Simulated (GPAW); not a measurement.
# Settings that the conductance of a Cu chain with one bond drawn out by 0.6 Å needs, part 2 of 3

How do the numerical settings move the conductance of a Cu chain with one bond drawn out by 0.6 Å?

GPAW 26.7.0; GPAW LCAO, PAW setups; Landauer transmission from Green's functions with principal layers (ASE), zero bias.

So far, conductance (G₀): step 2 (base settings) 0.984; step 3 (6 atoms, SCF mesh 1×1×5) 0.959; step 4 (8 atoms, SCF mesh 1×1×4) 0.966; step 5 (lead periods between scatterer and principal layer, 14 atoms …) 0.978; step 6 (18 atoms, SCF mesh 1×1×2) 0.977.

### 8. Varying the smearing: width = 0.01

Smearing helps the SCF of a metal converge, but it blurs occupations at band edges near the Fermi level.

This step: GPAW LCAO, PAW setups; Landauer transmission from Green's functions with principal layers (ASE), zero bias (GPAW 26.7.0).

System of this step: Cu chain with one bond drawn out by 0.6 Å. The cell holds 10 atoms: 10 Cu. Cell: a = 9.000 Å, b = 9.000 Å, c = 23.600 Å, α = 90.0°, β = 90.0°, γ = 90.0°. Regions: left lead, 5 atoms (5 Cu); right lead, 5 atoms (5 Cu). Vacuum lies along a and b. The structure is stacked along c, and the current runs across the ab planes.

run.py reads:

```python
import json
import numpy as np
from ase import Atoms
from ase.transport.calculators import TransportCalculator
from gpaw import GPAW, FermiDirac
from gpaw.lcao.tools import get_lcao_hamiltonian
from scipy.linalg import eigh

# The junction with lead layers at both ends, along the third cell vector
device = Atoms(
    ['Cu', 'Cu', 'Cu', 'Cu', 'Cu', 'Cu', 'Cu', 'Cu', 'Cu', 'Cu'],
    positions=[
        [4.50000, 4.50000, 1.15000],
        [4.50000, 4.50000, 3.45000],
        [4.50000, 4.50000, 5.75000],
        [4.50000, 4.50000, 8.05000],
        [4.50000, 4.50000, 10.35000],
        [4.50000, 4.50000, 13.25000],
        [4.50000, 4.50000, 15.55000],
        [4.50000, 4.50000, 17.85000],
        [4.50000, 4.50000, 20.15000],
        [4.50000, 4.50000, 22.45000]],
    cell=[[9.0, 0.0, 0.0], [0.0, 9.0, 0.0], [0.0, 0.0, 23.6]],
    pbc=True)

# One principal layer of the lead: the first 3 atoms of the device
lead = Atoms(
    ['Cu', 'Cu', 'Cu'],
    positions=[
        [4.50000, 4.50000, 1.15000],
        [4.50000, 4.50000, 3.45000],
        [4.50000, 4.50000, 5.75000]],
    cell=[[9.0, 0.0, 0.0], [0.0, 9.0, 0.0], [0.0, 0.0, 6.9]],
    pbc=True)

settings = dict(mode='lcao', basis='dzp', xc='PBE', h=0.2,
                occupations=FermiDirac(0.01), maxiter=250,
                mixer=dict(beta=0.1, nmaxold=8, weight=100.0),
                convergence=dict(density=0.0001))
energies = np.arange(-3, 3 + 1e-9, 0.075)
eta = 0.0001
n1, n2 = 1, 1
# k and -k transmit alike, so half of the mesh across the current serves
mesh = [(i, j) for i in range(n1) for j in range(n2) if (i, j) <= (-i % n1, -j % n2)]
weights = np.array([1 if (i, j) == (-i % n1, -j % n2) else 2 for i, j in mesh]) / (n1 * n2)

# [... helper functions left out ...]
fermi_lead = ground_state(lead, (1, 1, 16), 'lead.txt')
fermi_device = ground_state(device, (1, 1, 3), 'device.txt')
# [... loop over the mesh left out, but for ...]
        # Shift the lead onto the potential of the device's first layer
        shift = ((H[:, 0, 0] - H0[:, 0, 0]) / S0[0, 0]).real.mean()
# [...]
kT = 8.617333e-5 * 500
bias = [0.1, 0.2, 0.5, 1.0, 1.5, 2.0]
# [... integrals and printing left out ...]
```

Launch:

```console
OMP_NUM_THREADS=1 OPENBLAS_NUM_THREADS=1 python run.py
```

Output:

```text
basis functions: device 150, principal layer 45
Fermi level: lead -3.7106 eV, device -3.7796 eV; lead shifted by 0.0341 eV
largest coupling past the next layer 4.62e-05 eV, largest misfit of the first layer 0.040 eV
  E-E_F (eV)   T (one spin)  [channel counts left out]
    -3.000    1.1116e-01
    -2.925    1.4436e-01
    -2.850    1.8047e-01
    -2.775    2.1754e-01
    -2.700    2.5391e-01
    -2.625    2.8862e-01
    -2.550    3.2145e-01
    -2.475    3.5267e-01
    -2.400    3.8282e-01
    -2.325    4.1232e-01
    -2.250    4.4163e-01
    -2.175    4.7083e-01
    -2.100    4.9983e-01
    -2.025    5.2837e-01
    -1.950    5.5602e-01
    -1.875    5.8231e-01
[...]
2.475    9.6317e-01
     2.550    9.6392e-01
     2.625    9.6460e-01
     2.700    9.6521e-01
     2.775    9.6573e-01
     2.850    9.6617e-01
     2.925    9.6653e-01
     3.000    9.6679e-01
conductance at 500 K: 1.6423 G0 a cell; thermopower 49.22 uV/K
current from the zero-bias T(E) at 0.1 V: 12.77 uA
current from the zero-bias T(E) at 0.2 V: 25.678 uA
current from the zero-bias T(E) at 0.5 V: 62.352 uA
current from the zero-bias T(E) at 1.0 V: 115.87 uA
current from the zero-bias T(E) at 1.5 V: 163.6 uA
current from the zero-bias T(E) at 2.0 V: 205.26 uA
```

Run time: 30 s. Hardware: 1 thread of Arm Neoverse V2, shared host; peak memory 0.79 GiB.

This step gave:

```yaml
conductance: 1.642 G₀
largest_coupling_past_the_next_principal_layer: 4.62e-5 eV
largest_misfit_of_the_first_principal_layer: 0.03983 eV
shift_that_aligns_the_lead: 0.03412 eV
basis_functions_of_the_junction: 150
transmission_at_the_fermi_level_one_spin: 1.512
```

One spin. Transmission, zone mean against energy, zero at the Fermi level:

| energy (eV) | transmission, zone mean |
| --- | --- |
| -3.00 | 0.111 |
| -2.77 | 0.218 |
| -2.55 | 0.321 |
| -2.40 | 0.383 |
| -2.17 | 0.471 |
| -1.95 | 0.556 |
| -1.73 | 0.629 |
| -1.57 | 0.666 |
| -1.35 | 0.755 |
| -1.12 | 0.891 |
| -0.90 | 1.19 |
| -0.75 | 1.34 |
| -0.53 | 1.69 |
| -0.30 | 1.82 |
| -0.07 | 2.70 |
| 0.00 | 1.51 |
| 0.07 | 0.923 |
| 0.30 | 0.934 |
| 0.53 | 0.939 |
| 0.75 | 0.942 |
| 0.90 | 0.943 |
| 1.12 | 0.946 |
| 1.35 | 0.948 |
| 1.57 | 0.951 |
| 1.73 | 0.953 |
| 1.95 | 0.956 |
| 2.17 | 0.960 |
| 2.40 | 0.962 |
| 2.55 | 0.964 |
| 2.77 | 0.966 |
| 3.00 | 0.967 |

Not self-consistent under bias; the bias window is split evenly. The current through one cell, from the zero-bias transmission by bias:

| bias (V) | current through one cell, from the zero-bias transmission (μA) |
| --- | --- |
| 0.100 | 12.8 |
| 0.200 | 25.7 |
| 0.500 | 62.4 |
| 1.000 | 116 |
| 1.500 | 164 |
| 2.000 | 205 |

The conductance, 1.64 G₀, lies 67 % above that of the base run.

### 9. Varying the smearing: width = 0.03

run.py, as its differences from that of step 8:

```diff
@@ -36,3 +36,3 @@
 settings = dict(mode='lcao', basis='dzp', xc='PBE', h=0.2,
-                occupations=FermiDirac(0.01), maxiter=250,
+                occupations=FermiDirac(0.03), maxiter=250,
                 mixer=dict(beta=0.1, nmaxold=8, weight=100.0),
```

Output:

```text
basis functions: device 150, principal layer 45
Fermi level: lead -3.7060 eV, device -3.7527 eV; lead shifted by 0.0190 eV
largest coupling past the next layer 4.61e-05 eV, largest misfit of the first layer 0.031 eV
  E-E_F (eV)   T (one spin)  [channel counts left out]
    -3.000    1.2519e-01
    -2.925    1.5743e-01
    -2.850    1.9142e-01
    -2.775    2.2611e-01
    -2.700    2.6066e-01
    -2.625    2.9459e-01
    -2.550    3.2771e-01
    -2.475    3.6003e-01
    -2.400    3.9137e-01
    -2.325    4.2261e-01
    -2.250    4.5297e-01
    -2.175    4.8258e-01
    -2.100    5.1128e-01
    -2.025    5.3879e-01
    -1.950    5.6484e-01
    -1.875    5.8917e-01
[...]
2.475    9.6337e-01
     2.550    9.6410e-01
     2.625    9.6476e-01
     2.700    9.6535e-01
     2.775    9.6585e-01
     2.850    9.6627e-01
     2.925    9.6661e-01
     3.000    9.6686e-01
conductance at 500 K: 1.4134 G0 a cell; thermopower 56.76 uV/K
current from the zero-bias T(E) at 0.1 V: 11.144 uA
current from the zero-bias T(E) at 0.2 V: 23.144 uA
current from the zero-bias T(E) at 0.5 V: 60.846 uA
current from the zero-bias T(E) at 1.0 V: 115.49 uA
current from the zero-bias T(E) at 1.5 V: 163.74 uA
current from the zero-bias T(E) at 2.0 V: 205.91 uA
```

Run time: 30 s. Hardware: 1 thread; peak memory 0.79 GiB.

This step gave:

| Property | Result |
| --- | --- |
| conductance | 1.413 G₀ |
| largest coupling past the next principal layer | 4.61e-5 eV |
| largest misfit of the first principal layer | 0.03114 eV |
| shift that aligns the lead | 0.01901 eV |
| transmission at the Fermi level (one spin) | 0.9941 |

One spin. The transmission, zone mean by energy, zero at the Fermi level:

| energy (eV) | transmission, zone mean |
| --- | --- |
| -3.00 | 0.125 |
| -2.77 | 0.226 |
| -2.55 | 0.328 |
| -2.40 | 0.391 |
| -2.17 | 0.483 |
| -1.95 | 0.565 |
| -1.73 | 0.632 |
| -1.57 | 0.674 |
| -1.35 | 0.761 |
| -1.12 | 0.940 |
| -0.90 | 1.21 |
| -0.75 | 1.38 |
| -0.53 | 1.69 |
| -0.30 | 1.91 |
| -0.15 | 2.81 |
| -0.07 | 2.54 |
| 0.00 | 0.994 |
| 0.07 | 0.926 |
| 0.30 | 0.935 |
| 0.53 | 0.939 |
| 0.75 | 0.942 |
| 0.90 | 0.943 |
| 1.12 | 0.946 |
| 1.35 | 0.949 |
| 1.57 | 0.952 |
| 1.73 | 0.954 |
| 1.95 | 0.957 |
| 2.17 | 0.960 |
| 2.40 | 0.963 |
| 2.55 | 0.964 |
| 2.77 | 0.966 |
| 3.00 | 0.967 |

Not self-consistent under bias; the bias window is split evenly. Table of current through one cell, from the zero-bias transmission by bias:

| bias (V) | current through one cell, from the zero-bias transmission (μA) |
| --- | --- |
| 0.100 | 11.1 |
| 0.200 | 23.1 |
| 0.500 | 60.8 |
| 1.000 | 115 |
| 1.500 | 164 |
| 2.000 | 206 |

The conductance, 1.41 G₀, lies 44 % above that of the base run.

### 10. Varying the smearing: width = 0.2

run.py, as its differences from that of step 9:

```diff
@@ -36,3 +36,3 @@
 settings = dict(mode='lcao', basis='dzp', xc='PBE', h=0.2,
-                occupations=FermiDirac(0.03), maxiter=250,
+                occupations=FermiDirac(0.2), maxiter=250,
                 mixer=dict(beta=0.1, nmaxold=8, weight=100.0),
```

Output:

```text
basis functions: device 150, principal layer 45
Fermi level: lead -3.5748 eV, device -3.5898 eV; lead shifted by 0.0008 eV
largest coupling past the next layer 4.56e-05 eV, largest misfit of the first layer 0.009 eV
  E-E_F (eV)   T (one spin)  [channel counts left out]
    -3.000    2.6341e-01
    -2.925    2.9520e-01
    -2.850    3.2698e-01
[...]
2.925    9.6573e-01
     3.000    9.6580e-01
conductance at 500 K: 0.93023 G0 a cell; thermopower -0.4203 uV/K
current from the zero-bias T(E) at 0.1 V: 7.2072 uA
current from the zero-bias T(E) at 0.2 V: 14.413 uA
current from the zero-bias T(E) at 0.5 V: 36.05 uA
current from the zero-bias T(E) at 1.0 V: 77.345 uA
current from the zero-bias T(E) at 1.5 V: 131.77 uA
current from the zero-bias T(E) at 2.0 V: 185.51 uA
```

It took 26 s on 1 thread; peak memory 0.79 GiB.

One spin. Table of transmission, zone mean by energy, zero at the Fermi level:

energy (eV), transmission, zone mean and a bar from the least value:
```
    -3.00       0.26 
    -2.85       0.33 #
    -2.70       0.39 ##
    -2.55       0.45 ###
    -2.33       0.52 ####
    -2.17       0.57 #####
    -2.02       0.60 #####
    -1.88       0.65 ######
    -1.73       0.73 ########
    -1.57       0.84 #########
    -1.35       1.14 ##############
    -1.20       1.35 ##################
    -1.05       1.55 #####################
    -0.90       1.79 #########################
    -0.82       2.11 ##############################
    -0.75       1.84 ##########################
    -0.60       1.96 ###########################
    -0.38       0.91 ##########
    -0.23       0.92 ###########
    -0.07       0.93 ###########
     0.00       0.93 ###########
     0.07       0.93 ###########
     0.23       0.94 ###########
     0.38       0.94 ###########
     0.60       0.94 ###########
     0.75       0.94 ###########
     0.90       0.94 ###########
     1.05       0.95 ###########
     1.20       0.95 ###########
     1.35       0.95 ###########
     1.57       0.95 ###########
     1.73       0.95 ###########
     1.88       0.96 ###########
     2.02       0.96 ###########
     2.17       0.96 ###########
     2.33       0.96 ###########
     2.55       0.96 ###########
     2.70       0.96 ###########
     2.85       0.97 ###########
     3.00       0.97 ###########
```

The conductance, 0.930 G₀, lies 5.5 % below that of the base run.

### 11. Smearing: width = 0.4

run.py, as its differences from that of step 10:

```diff
@@ -36,3 +36,3 @@
 settings = dict(mode='lcao', basis='dzp', xc='PBE', h=0.2,
-                occupations=FermiDirac(0.2), maxiter=250,
+                occupations=FermiDirac(0.4), maxiter=250,
                 mixer=dict(beta=0.1, nmaxold=8, weight=100.0),
```

Output:

```text
basis functions: device 150, principal layer 45
Fermi level: lead -3.3067 eV, device -3.3243 eV; lead shifted by 0.0012 eV
largest coupling past the next layer 4.49e-05 eV, largest misfit of the first layer 0.005 eV
  E-E_F (eV)   T (one spin)  [channel counts left out]
    -3.000    4.2214e-01
    -2.925    4.4500e-01
    -2.850    4.6599e-01
[...]
2.925    9.6207e-01
     3.000    9.6172e-01
conductance at 500 K: 0.9282 G0 a cell; thermopower -0.3782 uV/K
current from the zero-bias T(E) at 0.1 V: 7.1916 uA
current from the zero-bias T(E) at 0.2 V: 14.383 uA
current from the zero-bias T(E) at 0.5 V: 35.945 uA
current from the zero-bias T(E) at 1.0 V: 71.804 uA
current from the zero-bias T(E) at 1.5 V: 107.49 uA
current from the zero-bias T(E) at 2.0 V: 145.24 uA
```

Elapsed: 23 s, on 1 thread; peak memory 0.79 GiB.

One spin. The transmission, zone mean by energy, zero at the Fermi level:

energy (eV), transmission, zone mean and a bar from the least value:
```
    -3.00       0.42 
    -2.77       0.49 #
    -2.55       0.53 ##
    -2.40       0.59 ###
    -2.17       0.74 ######
    -1.95       0.91 #########
    -1.73       1.29 ###############
    -1.57       1.55 ####################
    -1.43       2.11 ##############################
    -1.35       1.68 ######################
    -1.12       1.69 #######################
    -0.90       0.87 ########
    -0.75       0.89 ########
    -0.53       0.91 #########
    -0.30       0.92 #########
    -0.07       0.93 #########
     0.00       0.93 #########
     0.07       0.93 #########
     0.30       0.93 #########
     0.53       0.94 #########
     0.75       0.94 #########
     0.90       0.95 #########
     1.12       0.95 #########
     1.35       0.95 #########
     1.57       0.96 #########
     1.73       0.96 ##########
     1.95       0.96 ##########
     2.17       0.96 ##########
     2.40       0.96 ##########
     2.55       0.96 ##########
     2.77       0.96 ##########
     3.00       0.96 ##########
```

The conductance, 0.928 G₀, lies 5.7 % below that of the base run.

### 12. Convergence in the smearing

The runs and the base run on one axis.

This step: convergence of the conductance (GPAW 26.7.0).

Table of conductance by smearing:

| smearing (eV) | conductance (G₀) |
| --- | --- |
| 0.010 | 1.64 |
| 0.030 | 1.41 |
| 0.100 | 0.984 |
| 0.200 | 0.930 |
| 0.400 | 0.928 |

### 13. Energy step: de = 0.2

The thermal integrals interpolate T(E), so the step must resolve what lies within a few kT of the Fermi level.

This step: GPAW LCAO, PAW setups; Landauer transmission from Green's functions with principal layers (ASE), zero bias (GPAW 26.7.0).

run.py, as its differences from that of step 11:

```diff
@@ -36,6 +36,6 @@
 settings = dict(mode='lcao', basis='dzp', xc='PBE', h=0.2,
-                occupations=FermiDirac(0.4), maxiter=250,
+                occupations=FermiDirac(0.1), maxiter=250,
                 mixer=dict(beta=0.1, nmaxold=8, weight=100.0),
                 convergence=dict(density=0.0001))
-energies = np.arange(-3, 3 + 1e-9, 0.075)
+energies = np.arange(-3, 3 + 1e-9, 0.2)
 eta = 0.0001
```

Output:

```text
basis functions: device 150, principal layer 45
Fermi level: lead -3.6828 eV, device -3.6899 eV; lead shifted by -0.0060 eV
largest coupling past the next layer 4.59e-05 eV, largest misfit of the first layer 0.011 eV
  E-E_F (eV)   T (one spin)  [channel counts left out]
    -3.000    1.8071e-01
    -2.800    2.6368e-01
    -2.600    3.5223e-01
    -2.400    4.3987e-01
    -2.200    5.1725e-01
    -2.000    5.7907e-01
    -1.800    6.2622e-01
    -1.600    6.9374e-01
    -1.400    8.0245e-01
    -1.200    1.0255e+00
    -1.000    1.2725e+00
    -0.800    1.5370e+00
    -0.600    1.8053e+00
    -0.400    2.1093e+00
    -0.200    1.8975e+00
     0.000    9.3069e-01
[...]
1.600    9.5060e-01
     1.800    9.5330e-01
     2.000    9.5626e-01
     2.200    9.5925e-01
     2.400    9.6200e-01
     2.600    9.6429e-01
     2.800    9.6597e-01
     3.000    9.6694e-01
conductance at 500 K: 1.0495 G0 a cell; thermopower 23.62 uV/K
current from the zero-bias T(E) at 0.1 V: 8.2113 uA
current from the zero-bias T(E) at 0.2 V: 16.856 uA
current from the zero-bias T(E) at 0.5 V: 47.031 uA
current from the zero-bias T(E) at 1.0 V: 103.79 uA
current from the zero-bias T(E) at 1.5 V: 156.38 uA
current from the zero-bias T(E) at 2.0 V: 202.47 uA
```

Wall time 30 s (1 thread); peak memory 0.79 GiB.

Numbers from this step:

* conductance: 1.050 G₀
* largest coupling past the next principal layer: 4.59e-5 eV
* largest misfit of the first principal layer: 0.01105 eV
* shift that aligns the lead: -0.005973 eV
* transmission at the Fermi level (one spin): 0.9307

One spin. Transmission, zone mean against energy, zero at the Fermi level:

energy (eV), transmission, zone mean and a bar:
```
    -3.00       0.18 
    -2.80       0.26 #
    -2.60       0.35 ###
    -2.40       0.44 ####
    -2.20       0.52 #####
    -2.00       0.58 ######
    -1.80       0.63 #######
    -1.60       0.69 ########
    -1.40       0.80 ##########
    -1.20       1.03 #############
    -1.00       1.27 #################
    -0.80       1.54 #####################
    -0.60       1.81 #########################
    -0.40       2.11 ##############################
    -0.20       1.90 ###########################
     0.00       0.93 ############
     0.20       0.94 ############
     0.40       0.94 ############
     0.60       0.94 ############
     0.80       0.94 ############
     1.00       0.95 ############
     1.20       0.95 ############
     1.40       0.95 ############
     1.60       0.95 ############
     1.80       0.95 ############
     2.00       0.96 ############
     2.20       0.96 ############
     2.40       0.96 ############
     2.60       0.96 ############
     2.80       0.97 ############
     3.00       0.97 ############
```

Not self-consistent under bias; the bias window is split evenly. Current through one cell, from the zero-bias transmission against bias:

| bias (V) | current through one cell, from the zero-bias transmission (μA) |
| --- | --- |
| 0.100 | 8.21 |
| 0.200 | 16.9 |
| 0.500 | 47.0 |
| 1.000 | 104 |
| 1.500 | 156 |
| 2.000 | 202 |

The conductance, 1.05 G₀, lies 6.6 % above that of the base run.

### 14. Varying the energy step: de = 0.1

run.py, as its differences from that of step 13:

```diff
@@ -39,3 +39,3 @@
                 convergence=dict(density=0.0001))
-energies = np.arange(-3, 3 + 1e-9, 0.2)
+energies = np.arange(-3, 3 + 1e-9, 0.1)
 eta = 0.0001
```

Output:

```text
basis functions: device 150, principal layer 45
Fermi level: lead -3.6828 eV, device -3.6899 eV; lead shifted by -0.0060 eV
largest coupling past the next layer 4.59e-05 eV, largest misfit of the first layer 0.011 eV
  E-E_F (eV)   T (one spin)  [channel counts left out]
    -3.000    1.8071e-01
    -2.900    2.2142e-01
    -2.800    2.6368e-01
    -2.700    3.0749e-01
    -2.600    3.5223e-01
    -2.500    3.9674e-01
    -2.400    4.3987e-01
    -2.300    4.8032e-01
    -2.200    5.1725e-01
    -2.100    5.5018e-01
    -2.000    5.7907e-01
    -1.900    6.0423e-01
    -1.800    6.2622e-01
    -1.700    6.5297e-01
    -1.600    6.9374e-01
    -1.500    7.3865e-01
[...]
2.300    9.6067e-01
     2.400    9.6200e-01
     2.500    9.6322e-01
     2.600    9.6429e-01
     2.700    9.6522e-01
     2.800    9.6597e-01
     2.900    9.6655e-01
     3.000    9.6694e-01
conductance at 500 K: 0.96256 G0 a cell; thermopower 11.93 uV/K
current from the zero-bias T(E) at 0.1 V: 7.5087 uA
current from the zero-bias T(E) at 0.2 V: 15.355 uA
current from the zero-bias T(E) at 0.5 V: 44.455 uA
current from the zero-bias T(E) at 1.0 V: 102.49 uA
current from the zero-bias T(E) at 1.5 V: 154.9 uA
current from the zero-bias T(E) at 2.0 V: 201.06 uA
```

Wall time 30 s (1 thread); peak memory 0.79 GiB.

This step gave:

| Item | Value |
| --- | --- |
| conductance | 0.9626 G₀ |

One spin. Transmission, zone mean against energy, zero at the Fermi level:

| energy (eV) | transmission, zone mean |
| --- | --- |
| -3.00 | 0.181 |
| -2.80 | 0.264 |
| -2.70 | 0.307 |
| -2.50 | 0.397 |
| -2.40 | 0.440 |
| -2.20 | 0.517 |
| -2.00 | 0.579 |
| -1.90 | 0.604 |
| -1.70 | 0.653 |
| -1.50 | 0.739 |
| -1.40 | 0.802 |
| -1.20 | 1.03 |
| -1.10 | 1.14 |
| -0.90 | 1.41 |
| -0.70 | 1.66 |
| -0.60 | 1.81 |
| -0.40 | 2.11 |
| -0.30 | 2.30 |
| -0.20 | 1.90 |
| -0.10 | 0.924 |
| 0.00 | 0.931 |
| 0.10 | 0.935 |
| 0.20 | 0.938 |
| 0.40 | 0.942 |
| 0.60 | 0.944 |
| 0.70 | 0.944 |
| 0.90 | 0.945 |
| 1.10 | 0.946 |
| 1.20 | 0.947 |
| 1.40 | 0.948 |
| 1.50 | 0.949 |
| 1.70 | 0.952 |
| 1.90 | 0.955 |
| 2.00 | 0.956 |
| 2.20 | 0.959 |
| 2.40 | 0.962 |
| 2.50 | 0.963 |
| 2.70 | 0.965 |
| 2.80 | 0.966 |
| 3.00 | 0.967 |

Not self-consistent under bias; the bias window is split evenly. The current through one cell, from the zero-bias transmission by bias:

| bias (V) | current through one cell, from the zero-bias transmission (μA) |
| --- | --- |
| 0.100 | 7.51 |
| 0.200 | 15.4 |
| 0.500 | 44.5 |
| 1.000 | 102 |
| 1.500 | 155 |
| 2.000 | 201 |

The conductance, 0.963 G₀, lies 2.2 % below that of the base run.

[end of part 2 of 3]

[Logs are printed without paths, hosts, clocks, repeated set-up lines and the standing remarks that a program may print on its own settings, such as how far it seeks lower states.]

[Hosts, paths, dates, database ids (printed as entryN), source tags and the programs' standing remarks are cut or masked in the printed files.]
